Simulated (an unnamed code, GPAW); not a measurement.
# butane-1,4-diamine between two Ir chains: relaxation, then transmission at several levels, part 3 of 4

How well does butane-1,4-diamine between two Ir chains conduct once its atoms have relaxed, and how much do cheaper levels lose?

GPAW 26.7.0 and the unnamed code; unnamed-code plane waves; relaxation of the junction with the lead ends held; PAW set soft_1 (the session's first sound run).

So far, transmission at the Fermi level (one spin): step 3 (plane-wave reference (PBE)) 0.00293. Also conductance of the perfect lead (G₀): step 3 5.81.

**4. Double-zeta polarised basis**

The script solves lead and junction separately, takes H and S in the orbital basis, and joins semi-infinite leads through their self-energies; the dzp basis is the working standard.

This step: GPAW LCAO, PAW setups; Landauer transmission from Green's functions with principal layers (ASE), zero bias (GPAW 26.7.0).

Contents of run.py:

```python
import json
import numpy as np
from ase import Atoms
from ase.transport.calculators import TransportCalculator
from gpaw import GPAW, FermiDirac
from gpaw.lcao.tools import get_lcao_hamiltonian
from scipy.linalg import eigh

# The junction with lead layers at both ends, along the third cell vector
device = Atoms(
    ['Ir', 'Ir', 'Ir', 'Ir', 'Ir', 'Ir', 'Ir', 'Ir', 'N', 'H', 'H', 'H', 'H', 'C', 'C', 'H', 'H', 'H', 'H', 'C', 'C', 'H', 'H', 'H', 'H', 'N', 'Ir', 'Ir', 'Ir', 'Ir', 'Ir', 'Ir', 'Ir', 'Ir'],
    positions=[
        [4.62857, 4.50000, 1.15000],
        [4.62857, 4.50000, 3.45000],
        [4.62857, 4.50000, 5.75000],
        [4.62857, 4.50000, 8.05000],
        [4.62857, 4.50000, 10.35000],
        [4.62857, 4.50000, 12.65000],
        [4.18163, 3.24139, 14.53867],
        [4.52530, 3.78095, 16.70869],
        [4.04867, 3.52731, 18.96737],
        [3.29694, 4.22315, 19.03803],
        [3.58127, 2.61575, 18.92641],
        [5.49663, 4.53395, 20.12503],
        [5.63898, 2.77480, 20.12155],
        [4.91988, 3.60167, 20.19455],
        [4.16197, 3.54606, 21.55304],
        [3.48001, 4.41094, 21.60931],
        [3.52356, 2.64741, 21.56876],
        [5.69572, 2.62361, 22.79718],
        [5.77774, 4.38579, 22.75684],
        [5.07707, 3.53599, 22.81295],
        [4.32054, 3.60791, 24.17149],
        [3.58327, 2.79710, 24.24418],
        [3.76454, 4.55271, 24.24140],
        [5.63620, 2.59149, 25.43948],
        [5.95750, 4.19201, 25.32794],
        [5.18985, 3.51362, 25.39852],
        [4.72058, 3.77604, 27.65697],
        [5.04973, 3.23125, 29.82768],
        [4.62857, 4.50000, 31.71549],
        [4.62857, 4.50000, 34.01549],
        [4.62857, 4.50000, 36.31549],
        [4.62857, 4.50000, 38.61549],
        [4.62857, 4.50000, 40.91549],
        [4.62857, 4.50000, 43.21549]],
    cell=[[9.25714, 0.0, 0.0], [0.0, 9.0, 0.0], [0.0, 0.0, 44.36549]],
    pbc=True)

# One principal layer of the lead: the first 5 atoms of the device
lead = Atoms(
    ['Ir', 'Ir', 'Ir', 'Ir', 'Ir'],
    positions=[
        [4.62857, 4.50000, 1.15000],
        [4.62857, 4.50000, 3.45000],
        [4.62857, 4.50000, 5.75000],
        [4.62857, 4.50000, 8.05000],
        [4.62857, 4.50000, 10.35000]],
    cell=[[9.25714, 0.0, 0.0], [0.0, 9.0, 0.0], [0.0, 0.0, 11.5]],
    pbc=True)

settings = dict(mode='lcao', basis='dzp', xc='PBE', h=0.18,
                occupations=FermiDirac(0.1), maxiter=250,
                mixer=dict(beta=0.1, nmaxold=8, weight=100.0),
                convergence=dict(density=0.0001))
energies = np.arange(-2, 2 + 1e-9, 0.025)
eta = 0.0001
n1, n2 = 1, 1
# k and -k transmit alike, so half of the mesh across the current serves
mesh = [(i, j) for i in range(n1) for j in range(n2) if (i, j) <= (-i % n1, -j % n2)]
weights = np.array([1 if (i, j) == (-i % n1, -j % n2) else 2 for i, j in mesh]) / (n1 * n2)

# [... helper functions left out ...]
fermi_lead = ground_state(lead, (1, 1, 10), 'lead.txt')
fermi_device = ground_state(device, (1, 1, 2), 'device.txt')
# [... loop over the mesh left out, but for ...]
        # Shift the lead onto the potential of the device's first layer
        shift = ((H[:, 0, 0] - H0[:, 0, 0]) / S0[0, 0]).real.mean()
# [...]
kT = 8.617333e-5 * 300
bias = [0.1, 0.2, 0.5, 1.0, 1.5, 2.0]
# [... integrals and printing left out ...]
```

Command:

```
$ OMP_NUM_THREADS=1 OPENBLAS_NUM_THREADS=1 python run.py
```

The log of the run:

```text
basis functions: device 570, principal layer 135
Fermi level: lead -3.9232 eV, device -3.1717 eV; lead shifted by -0.0028 eV
largest coupling past the next layer 1.48e-06 eV, largest misfit of the first layer 0.155 eV
  E-E_F (eV)   T (one spin)  [channel counts left out]
    -2.000    1.0984e-03
    -1.975    9.7502e-04
    -1.950    8.7621e-04
    -1.925    7.9009e-04
    -1.900    7.1424e-04
    -1.875    6.4779e-04
    -1.850    5.9129e-04
    -1.825    5.4365e-04
    -1.800    5.0515e-04
    -1.775    4.7595e-04
    -1.750    4.5652e-04
    -1.725    4.4793e-04
    -1.700    4.5128e-04
    -1.675    4.6846e-04
    -1.650    5.0096e-04
    -1.625    5.4867e-04
[...]
1.825    8.2771e-03
     1.850    7.6969e-03
     1.875    6.9868e-03
     1.900    6.0539e-03
     1.925    4.5218e-03
     1.950    3.3073e-03
     1.975    3.4454e-03
     2.000    3.6630e-03
conductance at 300 K: 0.0052921 G0 a cell; thermopower 6.946 uV/K
current from the zero-bias T(E) at 0.1 V: 0.041846 uA
current from the zero-bias T(E) at 0.2 V: 0.089038 uA
current from the zero-bias T(E) at 0.5 V: 0.27359 uA
current from the zero-bias T(E) at 1.0 V: 0.45531 uA
current from the zero-bias T(E) at 1.5 V: 0.55143 uA
current from the zero-bias T(E) at 2.0 V: 0.61562 uA
```

This step gave:

| Item | Value |
| --- | --- |
| conductance | 0.005292 G₀ |
| largest coupling past the next principal layer | 1.48e-6 eV |
| largest misfit of the first principal layer | 0.1546 eV |
| shift that aligns the lead | -0.002806 eV |
| basis functions of the junction | 570 |
| basis functions of a principal layer | 135 |
| transmission at the Fermi level (one spin) | 0.005034 |

One spin. The transmission, zone mean by energy, zero at the Fermi level:

| energy (eV) | transmission, zone mean |
| --- | --- |
| -2.000 | 0.00110 |
| -1.900 | 7.1e-4 |
| -1.800 | 5.1e-4 |
| -1.700 | 4.5e-4 |
| -1.600 | 6.1e-4 |
| -1.500 | 7.0e-4 |
| -1.400 | 4.2e-4 |
| -1.300 | 2.8e-4 |
| -1.200 | 2.5e-4 |
| -1.100 | 2.3e-4 |
| -1.000 | 2.2e-4 |
| -0.900 | 2.1e-4 |
| -0.800 | 1.9e-4 |
| -0.700 | 1.7e-4 |
| -0.600 | 1.8e-4 |
| -0.500 | 2.3e-4 |
| -0.400 | 4.9e-4 |
| -0.300 | 0.00249 |
| -0.200 | 0.0106 |
| -0.100 | 0.00676 |
| 0.000 | 0.00503 |
| 0.100 | 0.00668 |
| 0.200 | 0.00840 |
| 0.275 | 0.00929 |
| 0.300 | 0.00909 |
| 0.400 | 0.00718 |
| 0.500 | 0.00577 |
| 0.600 | 0.00491 |
| 0.700 | 0.00422 |
| 0.800 | 0.00348 |
| 0.900 | 0.00264 |
| 1.000 | 0.00314 |
| 1.100 | 0.00397 |
| 1.200 | 0.00515 |
| 1.300 | 0.00667 |
| 1.400 | 0.00833 |
| 1.500 | 0.00973 |
| 1.600 | 0.0104 |
| 1.625 | 0.0104 |
| 1.700 | 0.0101 |
| 1.800 | 0.00877 |
| 1.900 | 0.00605 |
| 2.000 | 0.00366 |

Not self-consistent under bias; the bias window is split evenly. Current through one cell, from the zero-bias transmission against bias:

| bias (V) | current through one cell, from the zero-bias transmission (μA) |
| --- | --- |
| 0.100 | 0.0418 |
| 0.200 | 0.0890 |
| 0.500 | 0.274 |
| 1.000 | 0.455 |
| 1.500 | 0.551 |
| 2.000 | 0.616 |

Table of transmission of the three most open eigenchannels by energy, zero at the Fermi level:

| energy (eV) | channel 1 | channel 2 | channel 3 |
| --- | --- | --- | --- |
| -2.000 | 0.00110 | 9.8e-7 | 2.4e-7 |
| -1.800 | 5.0e-4 | 6.7e-7 | 3.9e-7 |
| -1.600 | 6.1e-4 | 8.3e-7 | 3.4e-7 |
| -1.400 | 4.2e-4 | 1.1e-6 | 2.2e-7 |
| -1.200 | 2.5e-4 | 1.5e-6 | 2.3e-7 |
| -1.000 | 2.2e-4 | 1.5e-6 | 2.8e-7 |
| -0.800 | 1.8e-4 | 1.9e-6 | 3.1e-7 |
| -0.600 | 1.7e-4 | 2.2e-6 | 4.0e-7 |
| -0.400 | 4.9e-4 | 3.0e-6 | 9.8e-7 |
| -0.200 | 0.0106 | 2.7e-5 | 5.7e-6 |
| 0.000 | 0.00501 | 1.9e-5 | 4.8e-6 |
| 0.200 | 0.00839 | 1.6e-5 | 8.9e-7 |
| 0.400 | 0.00717 | 7.5e-6 | 6.3e-8 |
| 0.600 | 0.00491 | 2.1e-6 | 1.1e-8 |
| 0.800 | 0.00348 | 9.6e-7 | 3.9e-9 |
| 1.000 | 0.00314 | 7.0e-7 | 2.3e-9 |
| 1.200 | 0.00515 | 8.2e-7 | 2.4e-9 |
| 1.400 | 0.00833 | 1.2e-6 | 4.1e-9 |
| 1.600 | 0.0104 | 1.8e-6 | 9.2e-9 |
| 1.800 | 0.00876 | 2.2e-6 | 2.0e-8 |
| 2.000 | 0.00366 | 0 | 0 |

At the Fermi level T is 0.00503 against 0.00293 in plane waves. Couplings past the next layer reach 1.5e-6 eV, small enough to drop; the matrix elements of the cell's first layer differ from the bulk lead's by up to 0.15 eV. That layer keeps its own values in the calculation, and only beyond it is the lead taken as perfect. The Fermi levels of lead and junction count from different zeros of potential, one for each periodic cell; with both set to zero, the small remaining shift is what aligns them. Without spin-orbit coupling, which is large for these atoms, channel counts and T are those of the scalar-relativistic bands. By hand: G = 0.005292 × 77.48 μS = 0.410 μS, a resistance of 2439 kΩ; at 0.1 V a linear junction would pass 0.0410 μA, and the integral over the bias window gives 0.0418 μA.

**5. GPAW, szp: basis = "szp(dzp)"**

The second zeta is dropped, the polarisation orbitals stay.

Edit run.py of step 4 so:

```diff
@@ -61,3 +61,3 @@
 
-settings = dict(mode='lcao', basis='dzp', xc='PBE', h=0.18,
+settings = dict(mode='lcao', basis='szp(dzp)', xc='PBE', h=0.18,
                 occupations=FermiDirac(0.1), maxiter=250,
```

The log of the run:

```text
basis functions: device 342, principal layer 75
Fermi level: lead -3.6391 eV, device -2.8653 eV; lead shifted by -0.0074 eV
largest coupling past the next layer 1.48e-06 eV, largest misfit of the first layer 0.186 eV
  E-E_F (eV)   T (one spin)  [channel counts left out]
    -2.000    4.9703e-04
    -1.975    4.7255e-04
    -1.950    4.5110e-04
[...]
1.975    1.1135e-02
     2.000    1.2778e-02
conductance at 300 K: 0.012722 G0 a cell; thermopower 7.79 uV/K
current from the zero-bias T(E) at 0.1 V: 0.10106 uA
current from the zero-bias T(E) at 0.2 V: 0.21742 uA
current from the zero-bias T(E) at 0.5 V: 0.6429 uA
current from the zero-bias T(E) at 1.0 V: 0.97431 uA
current from the zero-bias T(E) at 1.5 V: 1.1462 uA
current from the zero-bias T(E) at 2.0 V: 1.2768 uA
```

This step gave:

```yaml
conductance: 0.01272 G₀
largest_misfit_of_the_first_principal_layer: 0.1857 eV
shift_that_aligns_the_lead: -0.007383 eV
basis_functions_of_the_junction: 342
basis_functions_of_a_principal_layer: 75
transmission_at_the_fermi_level_one_spin: 0.01192
```

The conductance, 0.0127 G₀, lies 140 % above that of the dzp run.

**6. Minimal basis**

The minimal basis is the cheapest rung: no second zeta and no polarisation.

Edit run.py of step 5 so:

```diff
@@ -61,3 +61,3 @@
 
-settings = dict(mode='lcao', basis='szp(dzp)', xc='PBE', h=0.18,
+settings = dict(mode='lcao', basis='sz(dzp)', xc='PBE', h=0.18,
                 occupations=FermiDirac(0.1), maxiter=250,
```

The log of the run:

```text
basis functions: device 228, principal layer 60
Fermi level: lead -3.6439 eV, device -2.7654 eV; lead shifted by -0.0064 eV
largest coupling past the next layer 1.47e-06 eV, largest misfit of the first layer 0.156 eV
  E-E_F (eV)   T (one spin)  [channel counts left out]
    -2.000    3.8188e-04
    -1.975    3.6818e-04
    -1.950    3.5746e-04
[...]
1.975    1.0795e-02
     2.000    1.1220e-02
conductance at 300 K: 0.012598 G0 a cell; thermopower 8.266 uV/K
current from the zero-bias T(E) at 0.1 V: 0.09994 uA
current from the zero-bias T(E) at 0.2 V: 0.21387 uA
current from the zero-bias T(E) at 0.5 V: 0.60649 uA
current from the zero-bias T(E) at 1.0 V: 0.91844 uA
current from the zero-bias T(E) at 1.5 V: 1.0733 uA
current from the zero-bias T(E) at 2.0 V: 1.1912 uA
```

Numbers from this step:

| Item | Value |
| --- | --- |
| conductance | 0.01260 G₀ |
| largest coupling past the next principal layer | 1.47e-6 eV |
| largest misfit of the first principal layer | 0.1555 eV |
| shift that aligns the lead | -0.006410 eV |
| basis functions of the junction | 228 |
| basis functions of a principal layer | 60 |
| transmission at the Fermi level (one spin) | 0.01184 |

One spin. Table of transmission, zone mean by energy, zero at the Fermi level:

energy (eV), transmission, zone mean and a bar:
```
   -2.000     0.0004 
   -1.900     0.0003 
   -1.800     0.0004 
   -1.700     0.0004 
   -1.600     0.0004 
   -1.500     0.0003 
   -1.400     0.0002 
   -1.300     0.0002 
   -1.200     0.0002 
   -1.100     0.0002 
   -1.000     0.0003 
   -0.900     0.0003 
   -0.800     0.0003 
   -0.700     0.0003 
   -0.600     0.0003 
   -0.500     0.0005 
   -0.400     0.0009 #
   -0.300     0.0028 ###
   -0.200     0.0220 ########################
   -0.175     0.0279 ##############################
   -0.100     0.0171 ##################
    0.000     0.0118 #############
    0.100     0.0160 #################
    0.200     0.0157 #################
    0.275     0.0172 ##################
    0.300     0.0168 ##################
    0.400     0.0127 ##############
    0.500     0.0096 ##########
    0.600     0.0079 ########
    0.700     0.0066 #######
    0.800     0.0050 #####
    0.900     0.0057 ######
    1.000     0.0071 #######
    1.100     0.0093 ##########
    1.200     0.0125 #############
    1.300     0.0165 ##################
    1.400     0.0207 ######################
    1.500     0.0242 ##########################
    1.600     0.0260 ############################
    1.650     0.0262 ############################
    1.700     0.0259 ############################
    1.800     0.0244 ##########################
    1.900     0.0189 ####################
    2.000     0.0112 ############
```

The conductance, 0.0126 G₀, lies 138 % above that of the dzp run.

**7. LDA in the dzp basis: xc = "LDA"**

Back in the dzp basis, the functional changes from PBE to LDA, to set the spread between functionals beside that between bases.

Edit run.py of step 6 so:

```diff
@@ -61,3 +61,3 @@
 
-settings = dict(mode='lcao', basis='sz(dzp)', xc='PBE', h=0.18,
+settings = dict(mode='lcao', basis='dzp', xc='LDA', h=0.18,
                 occupations=FermiDirac(0.1), maxiter=250,
```

The log of the run:

```text
basis functions: device 570, principal layer 135
Fermi level: lead -4.2187 eV, device -3.4463 eV; lead shifted by -0.0050 eV
largest coupling past the next layer 1.53e-06 eV, largest misfit of the first layer 0.159 eV
  E-E_F (eV)   T (one spin)  channels
    -2.000    1.0608e-03    4.0000
    -1.975    9.5965e-04    4.0000
    -1.950    8.6935e-04    4.0000
[...]
1.975    3.2365e-03    1.0000
     2.000    3.4981e-03    1.0000
conductance at 300 K: 0.0060587 G0 a cell; thermopower 8.076 uV/K
current from the zero-bias T(E) at 0.1 V: 0.047971 uA
current from the zero-bias T(E) at 0.2 V: 0.10239 uA
current from the zero-bias T(E) at 0.5 V: 0.30787 uA
current from the zero-bias T(E) at 1.0 V: 0.4879 uA
current from the zero-bias T(E) at 1.5 V: 0.58033 uA
current from the zero-bias T(E) at 2.0 V: 0.64175 uA
```

This step gave:

| Quantity | Value |
| --- | --- |
| conductance | 0.006059 G₀ |
| largest coupling past the next principal layer | 1.53e-6 eV |
| largest misfit of the first principal layer | 0.1591 eV |
| shift that aligns the lead | -0.005018 eV |
| basis functions of the junction | 570 |
| basis functions of a principal layer | 135 |
| transmission at the Fermi level (one spin) | 0.005735 |

One spin. Table of transmission, zone mean by energy, zero at the Fermi level:

| energy (eV) | transmission, zone mean |
| --- | --- |
| -2.000 | 0.00106 |
| -1.800 | 5.2e-4 |
| -1.600 | 6.7e-4 |
| -1.400 | 4.2e-4 |
| -1.200 | 2.6e-4 |
| -1.000 | 2.3e-4 |
| -0.800 | 2.0e-4 |
| -0.600 | 1.9e-4 |
| -0.400 | 4.9e-4 |
| -0.200 | 0.0116 |
| -0.175 | 0.0118 |
| 0.000 | 0.00573 |
| 0.200 | 0.00948 |
| 0.250 | 0.00995 |
| 0.400 | 0.00697 |
| 0.600 | 0.00471 |
| 0.800 | 0.00326 |
| 1.000 | 0.00310 |
| 1.200 | 0.00511 |
| 1.400 | 0.00805 |
| 1.600 | 0.00957 |
| 1.800 | 0.00772 |
| 2.000 | 0.00350 |

The conductance, 0.00606 G₀, lies 14 % above that of the dzp run.

**8. Without the relaxation: geometry = "as built"**

The dzp basis with PBE on the structure as first built shows what the relaxation was worth.

Edit run.py of step 7 so:

```diff
@@ -18,24 +18,24 @@
         [4.62857, 4.50000, 12.65000],
-        [4.18163, 3.24139, 14.53867],
-        [4.52530, 3.78095, 16.70869],
-        [4.04867, 3.52731, 18.96737],
-        [3.29694, 4.22315, 19.03803],
-        [3.58127, 2.61575, 18.92641],
-        [5.49663, 4.53395, 20.12503],
-        [5.63898, 2.77480, 20.12155],
-        [4.91988, 3.60167, 20.19455],
-        [4.16197, 3.54606, 21.55304],
-        [3.48001, 4.41094, 21.60931],
-        [3.52356, 2.64741, 21.56876],
-        [5.69572, 2.62361, 22.79718],
-        [5.77774, 4.38579, 22.75684],
-        [5.07707, 3.53599, 22.81295],
-        [4.32054, 3.60791, 24.17149],
-        [3.58327, 2.79710, 24.24418],
-        [3.76454, 4.55271, 24.24140],
-        [5.63620, 2.59149, 25.43948],
-        [5.95750, 4.19201, 25.32794],
-        [5.18985, 3.51362, 25.39852],
-        [4.72058, 3.77604, 27.65697],
-        [5.04973, 3.23125, 29.82768],
+        [4.62857, 4.50000, 14.95000],
+        [4.62857, 4.50000, 17.25000],
+        [3.85897, 4.50001, 19.16084],
+        [3.25000, 5.31376, 19.24058],
+        [3.25000, 3.68626, 19.24059],
+        [5.46763, 5.38235, 20.15802],
+        [5.46763, 3.61768, 20.15803],
+        [4.82546, 4.50002, 20.25258],
+        [4.12209, 4.50003, 21.60908],
+        [3.47566, 5.38280, 21.69262],
+        [3.47565, 3.61726, 21.69263],
+        [5.78149, 3.61725, 22.67287],
+        [5.78149, 5.38279, 22.67287],
+        [5.13505, 4.50002, 22.75641],
+        [4.43168, 4.50002, 24.11291],
+        [3.78951, 3.61770, 24.20747],
+        [3.78952, 5.38236, 24.20747],
+        [6.00714, 3.68626, 25.12490],
+        [6.00714, 5.31377, 25.12492],
+        [5.39817, 4.50001, 25.20465],
+        [4.62857, 4.50000, 27.11549],
+        [4.62857, 4.50000, 29.41549],
         [4.62857, 4.50000, 31.71549],
@@ -61,3 +61,3 @@
 
-settings = dict(mode='lcao', basis='dzp', xc='LDA', h=0.18,
+settings = dict(mode='lcao', basis='dzp', xc='PBE', h=0.18,
                 occupations=FermiDirac(0.1), maxiter=250,
```

The log of the run:

```text
basis functions: device 570, principal layer 135
Fermi level: lead -3.9232 eV, device -3.2188 eV; lead shifted by -0.0116 eV
largest coupling past the next layer 1.48e-06 eV, largest misfit of the first layer 0.202 eV
  E-E_F (eV)   T (one spin)  [channel counts left out]
    -2.000    3.1530e-03
    -1.975    3.0907e-03
    -1.950    3.0582e-03
[...]
1.975    5.4489e-03
     2.000    5.2095e-03
conductance at 300 K: 0.0086238 G0 a cell; thermopower 8.669 uV/K
current from the zero-bias T(E) at 0.1 V: 0.066406 uA
current from the zero-bias T(E) at 0.2 V: 0.131 uA
current from the zero-bias T(E) at 0.5 V: 0.31269 uA
current from the zero-bias T(E) at 1.0 V: 0.57605 uA
current from the zero-bias T(E) at 1.5 V: 0.8146 uA
current from the zero-bias T(E) at 2.0 V: 1.031 uA
```

This step gave:

| Property | Result |
| --- | --- |
| conductance | 0.008624 G₀ |
| largest coupling past the next principal layer | 1.48e-6 eV |
| largest misfit of the first principal layer | 0.2017 eV |
| shift that aligns the lead | -0.01160 eV |
| transmission at the Fermi level (one spin) | 0.008851 |

(Continued in part 4 of 4.)

[Logs are printed without paths, hosts, clocks, repeated set-up lines and the standing remarks that a program may print on its own settings, such as how far it seeks lower states.]

[Hosts, paths, dates, database ids (printed as entryN), source tags and the programs' standing remarks are cut or masked in the printed files.]
